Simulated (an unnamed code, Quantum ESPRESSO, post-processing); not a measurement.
# From contact to tunnelling: vacuum gaps between two Ag(100) faces, part 2 of 2

Aim: how the conductance falls as the barrier grows, for vacuum gaps between two Ag(100) faces.

Quantum ESPRESSO 7.5; plane-wave DFT, PBE, PseudoDojo norm-conserving pseudopotentials; cross-check by the unnamed code with PAW datasets.

So far. Step 9 (The open system, 6.5 Å): T goes from 0.0284 to 0.00455, a factor of 6.2. Step 10 (The same in the unnamed code, 6.5 Å): the unnamed code finds T = 0.00464 against pwcond's 0.00455.

### 11. SCF with pw.x, 7.5 Å

Level of this step: plane-wave DFT, PBE, PseudoDojo norm-conserving pseudopotentials (Quantum ESPRESSO 7.5).

The input, j3.scf.in:

```
&control
  prefix = 'j3.scf'
  outdir = './out'
  pseudo_dir = './pseudo'
  calculation = 'scf'
  tprnfor = .true.
/
&system
  ibrav = 0
  nat = 16
  ntyp = 1
  ecutwfc = 74
  ecutrho = 296
  occupations = 'smearing'
  smearing = 'mv'
  degauss = 0.01
/
&electrons
  conv_thr = 1e-07
  mixing_beta = 0.25
  electron_maxstep = 120
  mixing_mode = 'local-TF'
/
ATOMIC_SPECIES
  Ag  107.8682  Ag.dojo-sr-pbe-0.4.1-standard.upf
CELL_PARAMETERS angstrom
  2.93449314192417 0.00000000000000 0.00000000000000
  0.00000000000000 2.93449314192417 0.00000000000000
  0.00000000000000 0.00000000000000 38.62500000000000
ATOMIC_POSITIONS crystal
  Ag  0.000000000000 0.000000000000 0.000000000000
  Ag  0.500000000000 0.500000000000 0.053721682848
  Ag  0.000000000000 0.000000000000 0.107443365696
  Ag  0.500000000000 0.500000000000 0.161165048544
  Ag  0.000000000000 0.000000000000 0.214886731392
  Ag  0.500000000000 0.500000000000 0.268608414239
  Ag  0.000000000000 0.000000000000 0.322330097087
  Ag  0.500000000000 0.500000000000 0.376051779935
  Ag  0.000000000000 0.000000000000 0.570226537217
  Ag  0.500000000000 0.500000000000 0.623948220065
  Ag  0.000000000000 0.000000000000 0.677669902913
  Ag  0.500000000000 0.500000000000 0.731391585761
  Ag  0.000000000000 0.000000000000 0.785113268608
  Ag  0.500000000000 0.500000000000 0.838834951456
  Ag  0.000000000000 0.000000000000 0.892556634304
  Ag  0.500000000000 0.500000000000 0.946278317152
K_POINTS automatic
  8 8 1 0 0 0
```

On the command line:

```sh
OMP_NUM_THREADS=1 mpirun -n 8 pw.x -nk 4 -in j3.scf.in > j3.scf.out
```

Numbers from this step:

| Item | Value |
| --- | --- |
| free energy | -67491.2603 eV |
| Fermi energy | 13.48 eV |

### 12. Transmission with pwcond.x, 7.5 Å

The input, j3.cond.in:

```
&inputcond
  outdir = './out'
  prefixt = 'j3.scf'
  tran_file = 'j3.cond.dat'
  bdl = 2.8284271247
  bds = 13.1624093606
  ikind = 1
  ewind = 4.0
  epsproj = 1e-05
  nz1 = 7
  energy0 = 0.4
  denergy = -0.4
/
15
  0.00000000 0.00000000 0.01562500
  0.00000000 0.12500000 0.06250000
  0.00000000 0.25000000 0.06250000
  0.00000000 0.37500000 0.06250000
  0.00000000 0.50000000 0.03125000
  0.12500000 0.12500000 0.06250000
  0.12500000 0.25000000 0.12500000
  0.12500000 0.37500000 0.12500000
  0.12500000 0.50000000 0.06250000
  0.25000000 0.25000000 0.06250000
  0.25000000 0.37500000 0.12500000
  0.25000000 0.50000000 0.06250000
  0.37500000 0.37500000 0.06250000
  0.37500000 0.50000000 0.06250000
  0.50000000 0.50000000 0.01562500
3
```

On the command line:

```sh
OMP_NUM_THREADS=1 mpirun -n 8 pwcond.x -in j3.cond.in > j3.cond.out
```

This step gave:

```
lead channels at the Fermi level, one spin : 0.7656
transmission at the Fermi level, one spin  : 6.78e-4
conductance                                : 6.78e-4 G₀
```

Per spin; mean over the k mesh across the current. The transmission, zone mean by energy, zero at the Fermi level:

```csv
energy (eV),"transmission, zone mean"
-0.400,3.6e-4
0.000,6.8e-4
0.400,0.00135
```

T goes from 0.00455 to 6.8e-4, a factor of 6.7.

### 13. Cross-check with the unnamed code, 7.5 Å

Level of this step: plane-wave DFT, PBE, unnamed-code PAW (unnamed code).

The input, input.yaml:

```yaml
crystal:
  lattice:
    - [2.9344931419, 0.0, 0.0]
    - [0.0, 2.9344931419, 0.0]
    - [0.0, 0.0, 38.625]
  atoms:
    - { symbol: Ag, position: [0.0, 0.0, 0.0] }
    - { symbol: Ag, position: [0.5, 0.5, 0.0537216828] }
    - { symbol: Ag, position: [0.0, 0.0, 0.1074433657] }
    - { symbol: Ag, position: [0.5, 0.5, 0.1611650485] }
    - { symbol: Ag, position: [0.0, 0.0, 0.2148867314] }
    - { symbol: Ag, position: [0.5, 0.5, 0.2686084142] }
    - { symbol: Ag, position: [0.0, 0.0, 0.3223300971] }
    - { symbol: Ag, position: [0.5, 0.5, 0.3760517799] }
    - { symbol: Ag, position: [0.0, 0.0, 0.5702265372] }
    - { symbol: Ag, position: [0.5, 0.5, 0.6239482201] }
    - { symbol: Ag, position: [0.0, 0.0, 0.6776699029] }
    - { symbol: Ag, position: [0.5, 0.5, 0.7313915858] }
    - { symbol: Ag, position: [0.0, 0.0, 0.7851132686] }
    - { symbol: Ag, position: [0.5, 0.5, 0.8388349515] }
    - { symbol: Ag, position: [0.0, 0.0, 0.8925566343] }
    - { symbol: Ag, position: [0.5, 0.5, 0.9462783172] }
kpoints:
  mp_grid: { grid: [8, 8, 1] }
hamiltonian:
  xc: pbe
scf:
  occupations: { method: fermi_dirac, width: 0.1 }
  convergence: { dr2_threshold: 1.0e-08 }
output:
  transmission: { leads: [[0, 2]], e_range: [-0.4, 0.4], de: 0.4, kmesh: [8, 8] }
  write_potential: true
  write_density: true
  volumetric_format: npy
```

On the command line:

```sh
dft run input.yaml --threads 8 --pin off --max-ram 16384MiB --backend cpu --events-out ev --progress --plain --runs-dir out
```

Elapsed: 12 s, on 8 threads; peak memory 2.6 GiB.

Read from the output:

| Item | Value |
| --- | --- |
| free energy | -121447.9095 eV |
| energy at zero smearing | -121447.8284 eV |
| smearing term TS | 0.1622 eV |
| Fermi energy | 13.44 eV |
| transmission at the Fermi level, one spin | 6.93e-4 |
| lead channels at the Fermi level, one spin | 0.8906 |
| step of the lead's Hamiltonian over a period | 10.4 meV |

Per spin; mean over the k mesh across the current. The transmission, zone mean by energy, zero at the Fermi level:

```csv
energy (eV),"transmission, zone mean"
-0.400,3.7e-4
0.000,6.9e-4
0.400,0.00138
```

The unnamed code finds T = 6.9e-4 against pwcond's 6.8e-4.

### 14. The series side by side

All levels:

```csv
level,T by pwcond,T by the unnamed code,lead channels
4.5 Å,0.1452,0.1474,0.8906
5.5 Å,0.02843,0.02898,0.8281
6.5 Å,0.00455,0.004641,0.7656
7.5 Å,6.78e-4,6.93e-4,0.7656
```

### 15. The arithmetic

For the narrowest barrier, the Landauer sum over the mesh, Σ w T = 0.0625 × 0.517 + 0.1250 × 0.212 + 0.0625 × 0.392 + … = 0.1452.

G = 0.145 × 77.48 µS = 11.2 µS a cell. Times the area of 8.611 Å², the resistance-area product is A/G = 7.66 fΩ m², the leads' contact resistance included.

Free electrons at 1 an atom (4 atoms in 71.5 Å³) have k_F = 1.183 1/Å and offer A k_F²/4π = 0.96 channels per spin; the lead has 0.89 on this mesh.

κ = ln(T₁/T₂)/(2Δd) = ln(0.00455/0.0006781)/(2 × 1 Å) = 0.95 1/Å.

### 16. What came out

- conductance a cell at 4.5 Å: 0.145 G₀
- conductance a cell at 5.5 Å: 0.0284 G₀
- conductance a cell at 6.5 Å: 0.00455 G₀
- conductance a cell at 7.5 Å: 6.8e-4 G₀
- fall of ln T per Å over the last interval: 1.90

In words: The conductance goes from 0.145 G₀ at 4.5 Å to 6.8e-4 G₀ at 7.5 Å (PBE, PseudoDojo norm-conserving). Interval by interval ln T falls by 1.63, 1.83 and 1.90 per Å. The last interval gives κ = 0.95 1/Å in T ∝ exp(−2κd), an apparent barrier of (κ/0.512)² = 3.5 eV. The unnamed code follows the series within a factor of 1.02. Points with over 2.5 times the mean carry up to 77 % of T, so the means lean on few points, and the mesh was not tested. The geometries are as built, not relaxed, and the leads are short. Semilocal functionals lack the image potential in a vacuum gap.

[Logs are printed without paths, hosts, clocks, repeated set-up lines and the standing remarks that a program may print on its own settings, such as how far it seeks lower states.]

[Hosts, paths, dates, database ids (printed as entryN), source tags and the programs' standing remarks are cut or masked in the printed files.]

[Maps of the electrostatic potential energy from the unnamed code leave out the sawtooth potential of an applied field or a dipole correction, so their vacuum need not be flat; planar profiles and work functions include it.]
